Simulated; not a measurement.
**Ir chain started as a zigzag: one chain at several levels of theory**

How many channels does the Ir chain started as a zigzag carry, and how sure is the answer?

Calculated with an electronic-structure code; DFT PBE, plane waves, PAW; relaxation of a chain's period, in the first sound run; inputs show where later runs differ.

Most raw output is cut from this account.

In doubt: warnings of the run leave room for a lower electronic state (step 6), so energies may not be the lowest and differences between runs may mislead.

**1. The structure**

The cell holds 2 atoms: 2 Ir. Its edges and angles: a = 9.000 Å, b = 7.500 Å, c = 4.731 Å, α = 90.0°, β = 90.0°, γ = 90.0°. Vacuum lies along a and b. The structure's axis is c.

**2. Relaxing the period, level PBE, cutoff 420 eV**

Band widths follow the bond lengths, so the chain is relaxed first. The atoms and the third cell vector are free; the box across stays fixed as vacuum. Moments are seeded so that a magnetic state can form if it lies lower. A Fermi-Dirac smearing is set since the result may be a metal. The pressure printed is a third of the stress's trace over the whole box, vacuum included; only the stress along the axis is relaxed.

Contents of input.yaml:

```yaml
crystal:
  lattice:
    - [9.0, 0.0, 0.0]
    - [0.0, 7.5, 0.0]
    - [0.0, 0.0, 4.7308332025]
  atoms:
    - { symbol: Ir, position: [0.430126982, 0.5, 0.0], spin: 1.0 }
    - { symbol: Ir, position: [0.569873018, 0.5, 0.5], spin: 1.0 }
magnetization:
  spin_polarized: true
kpoints:
  mp_grid: { grid: [1, 1, 17] }
scf:
  occupations: { method: fermi_dirac, width: 0.05 }
hamiltonian:
  xc: pbe
relax:
  cell: { fix: [a, b, alpha, beta, gamma] }
  max_steps: 60
```

On the command line:

```bash
$ dft run input.yaml --threads 4 --pin off --max-ram 8192MiB --backend cpu --events-out ev --progress --plain --runs-dir out
```

The job ended after 25 s (4 threads of Intel Xeon 6975P-C (Granite Rapids), shared host; peak memory 0.62 GiB).

Step by step:

```csv
step,energy less that of the first step (eV),largest force component (eV/Å),pressure (GPa),volume (Å³)
1,0.0000,2.8950,-3.20,319.33
2,-1.0572,0.1425,-2.52,311.69
3,-1.6248,1.1197,-1.28,296.12
4,-2.0659,0.0322,-0.80,280.15
5,-2.1205,0.5780,0.51,267.70
6,-2.1333,0.1356,-0.08,269.87
7,-2.1332,0.1033,-0.05,271.08
8,-2.1339,0.0039,-0.05,270.38
9*,-2.1304,0.0036,-0.05,270.38
```

Relaxation steps marked * repeat the geometry before them on a plane-wave basis chosen anew for their cell, so energy and pressure can jump there. Relaxation step 7 was tried and not accepted.

The run keeps the 8 symmetry operations that it works with, so distortions that break them were not tested.

```
cell as run  before  after   change
      c (Å)   4.731  4.006  -15.3 %
```

The atoms that moved most (Å, along periodic axes as changes of fractional coordinates times the final cell, across vacuum about the mean position):

```
atom      dx     dy     dz  length
 Ir1   0.091  0.000  0.000   0.091
 Ir2  -0.091  0.000  0.000   0.091
```

Final coordinates:

```xyz
2
Lattice="9.0000 0.0000 0.0000 0.0000 7.5000 0.0000 0.0000 0.0000 4.0056" Properties=species:S:1:pos:R:3
Ir    3.9618    3.7500    0.0000
Ir    5.0382    3.7500    2.0028
```

This step gave:

```yaml
energy_at_zero_smearing: -23864.2643 eV
total_moment: 0.5644 μB
absolute_moment: 0.5846 μB
cell_length_along_the_wire: 4.006 Å
```

Site moment by atom:

```csv
atom,site moment (μB)
Ir1,0.200
Ir2,0.200
```

The cell's length comes to 4.006 Å with an absolute moment of 0.58 μB a cell. That is -15 % against the start, more than a small adjustment.

The cell shrank by 15.3 % in its periodic edges. First to last step the energy falls by 2.130 eV, across changes of basis; the largest move, 0.09 Å, is that of Ir1 and 1 other atom alike.

**3. The perfect wire, level PBE, cutoff 420 eV**

This step: DFT PBE, plane waves, PAW; channels and complex bands of a perfect chain.

At the relaxed period the Bloch states of the perfect chain are found at each energy: those that move forward count the open channels, and those that decay describe how a disturbance dies away inside the wire itself. An energy step of 0.035 eV is under the 0.039 eV that the program asks for its thermal average at 300 K.

Contents of input.yaml:

```yaml
crystal:
  lattice:
    - [9.0, 0.0, 0.0]
    - [0.0, 7.5, 0.0]
    - [0.0, 0.0, 4.0056275778]
  atoms:
    - { symbol: Ir, position: [0.440196732, 0.5, 0.0], spin: 0.2 }
    - { symbol: Ir, position: [0.559803268, 0.5, 0.5], spin: 0.2 }
magnetization:
  spin_polarized: true
kpoints:
  mp_grid: { grid: [1, 1, 20] }
  band_path: { path: ["Γ", Z], npoints: 60 }
scf:
  occupations: { method: fermi_dirac, width: 0.05 }
hamiltonian:
  xc: pbe
output:
  transmission:
    e_range: [-2, 2]
    de: 0.035
    kmesh: [1, 1]
    reduced_basis: true
    leads: [[0, 0]]
  dos: { projected: true, e_range: [-6, 4] }
  write_potential: true
  write_density: true
  volumetric_format: npy
  elf: true
```

Run time: 65 s. Hardware: 4 threads; peak memory 0.71 GiB; 2.4 min of CPU time.

Numbers from this step:

| Property | Result |
| --- | --- |
| energy at zero smearing | -23864.2627 eV |
| total moment | 0.6164 μB |
| absolute moment | 0.6370 μB |
| channels at the energy nearest the Fermi level, spin up | 2 |
| channels at the energy nearest the Fermi level, spin down | 3 |
| conductance of the lead as this run defines it | 2.500 G₀ |
| band gap | 0 eV |

The open channels of the lead by energy, zero at the Fermi level:

```csv
energy (eV),spin up,spin down
-2.000,3,3
-1.895,3,3
-1.790,5,3
-1.685,4,3
-1.615,4,3
-1.510,2,4
-1.405,3,4
-1.300,3,2
-1.195,3,3
-1.090,3,3
-0.985,3,3
-0.915,2,3
-0.810,2,2
-0.705,2,2
-0.600,3,2
-0.495,3,3
-0.390,3,3
-0.285,3,3
-0.215,2,3
-0.110,2,3
-0.005,2,3
0.100,2,3
0.205,2,3
0.310,2,2
0.415,2,2
0.485,2,2
0.590,2,2
0.695,1,2
0.800,1,2
0.905,1,1
1.010,1,1
1.115,1,1
1.185,1,1
1.290,1,1
1.395,1,1
1.500,2,2
1.605,2,2
1.710,2,2
1.815,2,2
1.885,2,2
```

Spin up; the slowest values at each energy, most degenerate partners merged, listed up to 1.5 1/Å. Im kz of the slowest decaying states against energy, zero at the Fermi level:

| energy (eV) | decay 1 (Å⁻¹) | decay 2 (Å⁻¹) | decay 3 (Å⁻¹) | decay 4 (Å⁻¹) |
| --- | --- | --- | --- | --- |
| -2.000 | 0.108 | 0.354 | 0.954 | 1.20 |
| -1.790 | 0.284 | 0.918 | 1.17 | 1.24 |
| -1.615 | 0.149 | 0.199 | 0.887 | 1.15 |
| -1.405 | 0.140 | 0.241 | 0.849 | 1.11 |
| -1.195 | 0.212 | 0.301 | 0.808 | 1.08 |
| -0.985 | 0.249 | 0.346 | 0.766 | 1.04 |
| -0.810 | 0.0361 | 0.262 | 0.379 | 0.729 |
| -0.600 | 0.267 | 0.415 | 0.683 | 0.946 |
| -0.390 | 0.280 | 0.454 | 0.635 | 0.884 |
| -0.215 | 0.114 | 0.295 | 0.497 | 0.592 |
| -0.005 | 0.311 | 0.372 | 0.532 | 0.636 |
| 0.205 | 0.323 | 0.489 | 0.615 | 1.02 |
| 0.415 | 0.331 | 0.508 | 0.603 | 0.995 |
| 0.590 | 0.334 | 0.420 | 0.614 | 0.615 |
| 0.800 | 0.165 | 0.335 | 0.354 | 0.649 |
| 1.010 | 0.239 | 0.283 | 0.332 | 0.683 |
| 1.185 | 0.212 | 0.261 | 0.331 | 0.707 |
| 1.395 | 0.0688 | 0.269 | 0.341 | 0.733 |
| 1.605 | 0.265 | 0.372 | 0.755 | 0.837 |
| 1.815 | 0.253 | 0.406 | 0.774 | 0.806 |

Spin down; the slowest values at each energy, most degenerate partners merged, listed up to 1.5 1/Å. Im kz of the slowest decaying states against energy, zero at the Fermi level:

```csv
energy (eV),decay 1 (Å⁻¹),decay 2 (Å⁻¹),decay 3 (Å⁻¹),decay 4 (Å⁻¹)
-2.0000,0.131,0.396,0.966,1.22
-1.7550,0.134,0.332,0.925,1.19
-1.5100,0.104,0.237,0.882,1.15
-1.2650,0.129,0.228,0.837,1.11
-0.9850,0.225,0.305,0.782,1.06
-0.7400,0.0366,0.272,0.354,0.731
-0.4950,0.297,0.395,0.678,0.957
-0.2500,0.308,0.436,0.622,0.889
-0.0050,0.316,0.492,0.564,0.794
0.2400,0.134,0.325,0.500,0.617
0.4850,0.333,0.410,0.591,0.988
0.7650,0.336,0.400,0.490,0.599
1.0100,0.195,0.309,0.333,0.601
1.2550,0.211,0.252,0.328,0.681
1.5000,0.266,0.335,0.714,0.763
1.7450,0.262,0.371,0.741,0.818
```

Electronic bands along the path, in eV, zero at the Fermi level:

| point | up 16 | up 17 | up 18 | up 19 | down 16 | down 17 | down 18 | down 19 |
| --- | --- | --- | --- | --- | --- | --- | --- | --- |
| Γ | -0.96 | -0.62 | -0.24 | 0.69 | -0.85 | -0.50 | 0.21 | 0.85 |
| halfway | -0.97 | -0.46 | 0.42 | 0.83 | -0.80 | -0.05 | 0.59 | 0.95 |
| Z | -1.14 | -0.12 | -0.12 | 1.66 | -0.81 | 0.06 | 0.06 | 1.76 |

Spin density in the ca plane at fractional y = 0.500, with atoms of Ir within 0.2 Å of it.

Values in e/Å³, 24 rows by 14 columns, each cell a mean:
```
 0.000  0.000  0.000  0.000  0.000  0.000  0.000  0.000  0.000  0.000  0.000  0.000  0.000  0.000
 0.000  0.000  0.000  0.000  0.000  0.000  0.000  0.000  0.000  0.000  0.000  0.000  0.000  0.000
 0.000  0.000  0.000  0.000  0.000  0.000  0.000  0.000  0.000  0.000  0.000  0.000  0.000  0.000
 0.000  0.000  0.000  0.000  0.000  0.000  0.000  0.000  0.000  0.000  0.000  0.000  0.000  0.000
 0.000  0.000  0.000  0.000  0.000  0.000  0.000  0.000  0.000  0.000  0.000  0.000  0.000  0.000
 0.000  0.000  0.000  0.000  0.000  0.000  0.001  0.001  0.001  0.000  0.000  0.000  0.000  0.000
 0.000  0.000  0.000  0.000  0.001  0.002  0.003  0.003  0.002  0.001  0.001  0.000  0.000  0.000
 0.000  0.000  0.000  0.001  0.003  0.006  0.011  0.012  0.009  0.005  0.002  0.001  0.000  0.000
-0.001 -0.001  0.000  0.003  0.013  0.030  0.045  0.046  0.041  0.025  0.007  0.002  0.000 -0.001
-0.001 -0.001 -0.001  0.005  0.036  0.073  0.063  0.057  0.071  0.066  0.019  0.003 -0.001 -0.001
 0.010  0.006 -0.001  0.002  0.041  0.086  0.077  0.077  0.083  0.078  0.019  0.001  0.001  0.007
 0.057  0.047  0.017  0.001  0.015  0.049  0.070  0.071  0.066  0.040  0.004  0.003  0.029  0.051
 0.076  0.080  0.061  0.016  0.000  0.008  0.025  0.030  0.019  0.005  0.002  0.025  0.077  0.077
 0.070  0.078  0.075  0.026  0.001 -0.001  0.000  0.001  0.000 -0.001  0.007  0.038  0.086  0.073
 0.052  0.058  0.041  0.015  0.002 -0.001 -0.001 -0.001 -0.001  0.000  0.005  0.020  0.052  0.056
 0.026  0.021  0.011  0.004  0.001  0.000 -0.001 -0.001  0.000  0.000  0.002  0.006  0.015  0.023
 0.005  0.004  0.002  0.001  0.000  0.000  0.000  0.000  0.000  0.000  0.001  0.001  0.003  0.005
 0.001  0.001  0.001  0.000  0.000  0.000  0.000  0.000  0.000  0.000  0.000  0.000  0.001  0.001
 0.000  0.000  0.000  0.000  0.000  0.000  0.000  0.000  0.000  0.000  0.000  0.000  0.000  0.000
 0.000  0.000  0.000  0.000  0.000  0.000  0.000  0.000  0.000  0.000  0.000  0.000  0.000  0.000
 0.000  0.000  0.000  0.000  0.000  0.000  0.000  0.000  0.000  0.000  0.000  0.000  0.000  0.000
 0.000  0.000  0.000  0.000  0.000  0.000  0.000  0.000  0.000  0.000  0.000  0.000  0.000  0.000
 0.000  0.000  0.000  0.000  0.000  0.000  0.000  0.000  0.000  0.000  0.000  0.000  0.000  0.000
 0.000  0.000  0.000  0.000  0.000  0.000  0.000  0.000  0.000  0.000  0.000  0.000  0.000  0.000
```
Columns run along c (4.0 Å), rows up along a (9.0 Å). Atoms in or near the plane, at fractional coordinates: Ir at (0.00, 0.44), Ir at (0.50, 0.56).

Electrostatic potential energy in the ca plane at fractional y = 0.500, with atoms of Ir within 0.2 Å of it. With pseudopotentials it is smooth inside the atoms' cores, unlike the true potential.

Ten even steps from '_' (-70 eV) to '@' (3 eV), each cell a mean:
```
@@@@@@@@@@@@@@@@@@@@@@@@@@@@
@@@@@@@@@@@@@@@@@@@@@@@@@@@@
@@@@@@@@@@@@@@@@@@@@@@@@@@@@
@@@@@@@@@@@@@@@@@@@@@@@@@@@@
@@@@@@@@@@@@@@@@@@@@@@@@@@@@
@@@@@@@@@@@@@@@@@@@@@@@@@@@@
@@@@@@@@@@@@@@@@@@@@@@@@@@@@
@@@@@@@@@@%%%%##%%%%@@@@@@@@
@@@@@@@@##++----==**%%@@@@@@
@@@@@@%%++::______::**%%@@@@
####%%%%==..______::**%%%%##
::--**##**--..__..==####==--
____--**####++++**####++..__
____::**%%@@@@%%@@@@%%++..__
....==##@@@@@@@@@@@@%%**--..
++**%%%%@@@@@@@@@@@@@@%%##**
@@@@@@@@@@@@@@@@@@@@@@@@@@@@
@@@@@@@@@@@@@@@@@@@@@@@@@@@@
@@@@@@@@@@@@@@@@@@@@@@@@@@@@
@@@@@@@@@@@@@@@@@@@@@@@@@@@@
@@@@@@@@@@@@@@@@@@@@@@@@@@@@
@@@@@@@@@@@@@@@@@@@@@@@@@@@@
@@@@@@@@@@@@@@@@@@@@@@@@@@@@
@@@@@@@@@@@@@@@@@@@@@@@@@@@@
```
Columns run along c (4.0 Å; values clipped at the 3rd and 97th percentile), rows up along a (9.0 Å). Atoms in or near the plane, at fractional coordinates: Ir at (0.00, 0.44), Ir at (0.50, 0.56).

Valence density in the ca plane at fractional y = 0.500, with atoms of Ir within 0.2 Å of it. It is the smooth field of the valence electrons, not physical close to the nuclei.

Ten even steps from '0' (0.0 e/Å³) to '9' (9.0 e/Å³), each cell a mean:
```
00000000000000
00000000000000
00000000000000
00000000000000
00000000000000
00000000000000
00000000000000
00000000000000
00000134310000
00001589741000
10002699841000
43111367531124
98310122111158
98410000000169
75200000000136
11000000000001
00000000000000
00000000000000
00000000000000
00000000000000
00000000000000
00000000000000
00000000000000
00000000000000
```
Columns run along c (4.0 Å), rows up along a (9.0 Å). Atoms in or near the plane, at fractional coordinates: Ir at (0.00, 0.44), Ir at (0.50, 0.56).

By hand: the program gives 2.8695 × 10^14 S/m² over the cell's cross-section of 67.50 Å² = 6.750 × 10^-19 m², so one cell conducts 1.937 × 10^-4 S. Divided by G0 = 2e²/h = 7.748 × 10^-5 S this is 2.50 G0, a resistance of 5.16 kΩ.

At the computed energy nearest the Fermi level there are 2 spin-up and 3 spin-down channels, and the thermal average gives 2.50 G₀.

**4. The relaxed wire**

This step: DFT PBEsol, plane waves, PAW; relaxation of a chain's period.

The relaxation is repeated under another functional. PBEsol weakens PBE's gradient terms and usually lands between LDA and PBE.

Contents of input.yaml:

```yaml
crystal:
  lattice:
    - [9.0, 0.0, 0.0]
    - [0.0, 7.5, 0.0]
    - [0.0, 0.0, 4.7308332025]
  atoms:
    - { symbol: Ir, position: [0.430126982, 0.5, 0.0], spin: 1.0 }
    - { symbol: Ir, position: [0.569873018, 0.5, 0.5], spin: 1.0 }
magnetization:
  spin_polarized: true
kpoints:
  mp_grid: { grid: [1, 1, 17] }
scf:
  occupations: { method: fermi_dirac, width: 0.05 }
hamiltonian:
  xc: pbesol
relax:
  cell: { fix: [a, b, alpha, beta, gamma] }
  max_steps: 60
```

It took 27 s on 4 threads; peak memory 0.65 GiB.

Step by step:

```csv
step,energy less that of the first step (eV),largest force component (eV/Å),pressure (GPa),volume (Å³)
1,0.0000,3.2059,-3.52,319.33
2,-1.2318,0.4645,-2.92,311.85
3,-1.8964,0.5206,-1.64,296.47
4,-2.3319,1.6300,-0.26,281.00
5,-2.3658,2.4325,-1.27,265.37
6,-2.5409,0.1464,0.08,267.20
7,-2.5415,0.0273,-0.07,267.79
8,-2.5416,0.0029,-0.04,267.53
9*,-2.5387,0.0032,-0.04,267.53
```

Relaxation steps marked * repeat the geometry before them on a plane-wave basis chosen anew for their cell, so energy and pressure can jump there.

The run keeps the 8 symmetry operations that it works with, so distortions that break them were not tested.

```
cell as run  before  after   change
      c (Å)   4.731  3.963  -16.2 %
```

The atoms that moved most (Å, along periodic axes as changes of fractional coordinates times the final cell, across vacuum about the mean position):

| atom | dx | dy | dz | length |
| --- | --- | --- | --- | --- |
| Ir1 | 0.095 | 0.000 | 0.000 | 0.095 |
| Ir2 | -0.095 | 0.000 | 0.000 | 0.095 |

The relaxed structure:

```xyz
2
Lattice="9.0000 0.0000 0.0000 0.0000 7.5000 0.0000 0.0000 0.0000 3.9635" Properties=species:S:1:pos:R:3
Ir    3.9657    3.7500    0.0000
Ir    5.0343    3.7500    1.9817
```

The cell's length comes to 3.963 Å, -1.1 % against the first run, with an absolute moment of 0.54 μB a cell. That is -16 % against the start, more than a small adjustment.

The cell shrank by 16.2 % in its periodic edges. First to last step the energy falls by 2.539 eV, across changes of basis; the largest move, 0.09 Å, is that of Ir1 and 1 other atom alike.

**5. The perfect wire, level PBEsol, cutoff 420 eV**

This step: DFT PBEsol, plane waves, PAW; channels and complex bands of a perfect chain.

The channels are counted again under PBEsol, at the period that it gave.

Contents of input.yaml:

```yaml
crystal:
  lattice:
    - [9.0, 0.0, 0.0]
    - [0.0, 7.5, 0.0]
    - [0.0, 0.0, 3.9634679829]
  atoms:
    - { symbol: Ir, position: [0.440632057, 0.5, 0.0], spin: 0.18 }
    - { symbol: Ir, position: [0.559367943, 0.5, 0.5], spin: 0.18 }
magnetization:
  spin_polarized: true
kpoints:
  mp_grid: { grid: [1, 1, 21] }
  band_path: { path: ["Γ", Z], npoints: 60 }
scf:
  occupations: { method: fermi_dirac, width: 0.05 }
hamiltonian:
  xc: pbesol
output:
  transmission:
    e_range: [-2, 2]
    de: 0.035
    kmesh: [1, 1]
    reduced_basis: true
    leads: [[0, 0]]
  dos: { projected: true, e_range: [-6, 4] }
```

Wall time 59 s (4 threads); peak memory 0.7 GiB.

At the computed energy nearest the Fermi level there are 2 spin-up and 3 spin-down channels, and the thermal average gives 2.50 G₀.

**6. Relaxing the period**

This step: DFT LDA, plane waves, PAW; relaxation of a chain's period.

The relaxation is repeated under another functional. LDA has no gradient terms and tends to overbind, so it marks the short end of the likely bond lengths.

input.yaml, the sections that differ from step 5:

```yaml
crystal:
  lattice:
    - [9.0, 0.0, 0.0]
    - [0.0, 7.5, 0.0]
    - [0.0, 0.0, 4.7308332025]
  atoms:
    - { symbol: Ir, position: [0.430126982, 0.5, 0.0], spin: 1.0 }
    - { symbol: Ir, position: [0.569873018, 0.5, 0.5], spin: 1.0 }
kpoints:
  mp_grid: { grid: [1, 1, 17] }
hamiltonian:
  xc: lda
relax:
  cell: { fix: [a, b, alpha, beta, gamma] }
  max_steps: 60
# magnetization, scf: as in step 5
# output: removed
```

Run time: 25 s. Hardware: 4 threads; peak memory 0.6 GiB; 56 s of CPU time.

Relaxation path:

```
step  energy less that of the first step (eV)  largest force component (eV/Å)  pressure (GPa)  volume (Å³)
   1                                   0.0000                          3.4286           -3.77       319.33
   2                                  -1.4084                          0.8304           -3.23       311.86
   3                                  -2.1756                          0.2514           -1.78       296.46
   4                                  -2.5237                          2.0261            0.07       280.93
   5                                  -2.8463                          1.2947           -0.67       265.33
   6                                  -2.8762                          0.5163            0.10       267.44
   7                                  -2.8847                          0.0375           -0.04       265.98
   8                                  -2.8846                          0.0215           -0.03       265.56
   9                                  -2.8847                          0.0019           -0.05       265.87
 10*                                  -2.8827                          0.0021           -0.05       265.87
```

Relaxation steps marked * repeat the geometry before them on a plane-wave basis chosen anew for their cell, so energy and pressure can jump there. Relaxation step 8 was tried and not accepted.

The run keeps the 8 symmetry operations that it works with, so distortions that break them were not tested.

| cell as run | before | after | change |
| --- | --- | --- | --- |
| c (Å) | 4.731 | 3.939 | -16.7 % |

The atoms that moved most (Å, along periodic axes as changes of fractional coordinates times the final cell, across vacuum about the mean position):

```csv
atom,dx,dy,dz,length
Ir1,0.097,0.000,0.000,0.097
Ir2,-0.097,0.000,0.000,0.097
```

Final coordinates:

```xyz
2
Lattice="9.0000 0.0000 0.0000 0.0000 7.5000 0.0000 0.0000 0.0000 3.9388" Properties=species:S:1:pos:R:3
Ir    3.9684    3.7500    0.0000
Ir    5.0316    3.7500    1.9694
```

The cell's length comes to 3.939 Å, -1.7 % against the first run, with an absolute moment of 0.41 μB a cell. That is -17 % against the start, more than a small adjustment.

The cell shrank by 16.7 % in its periodic edges. First to last step the energy falls by 2.883 eV, across changes of basis; the largest move, 0.10 Å, is that of Ir1 and 1 other atom alike.

(Part 1 of 2 ends here.)

[Logs are printed without paths, hosts, clocks, repeated set-up lines and the standing remarks that a program may print on its own settings, such as how far it seeks lower states.]

[Hosts, paths, dates, database ids (printed as entryN), source tags and the programs' standing remarks are cut or masked in the printed files.]
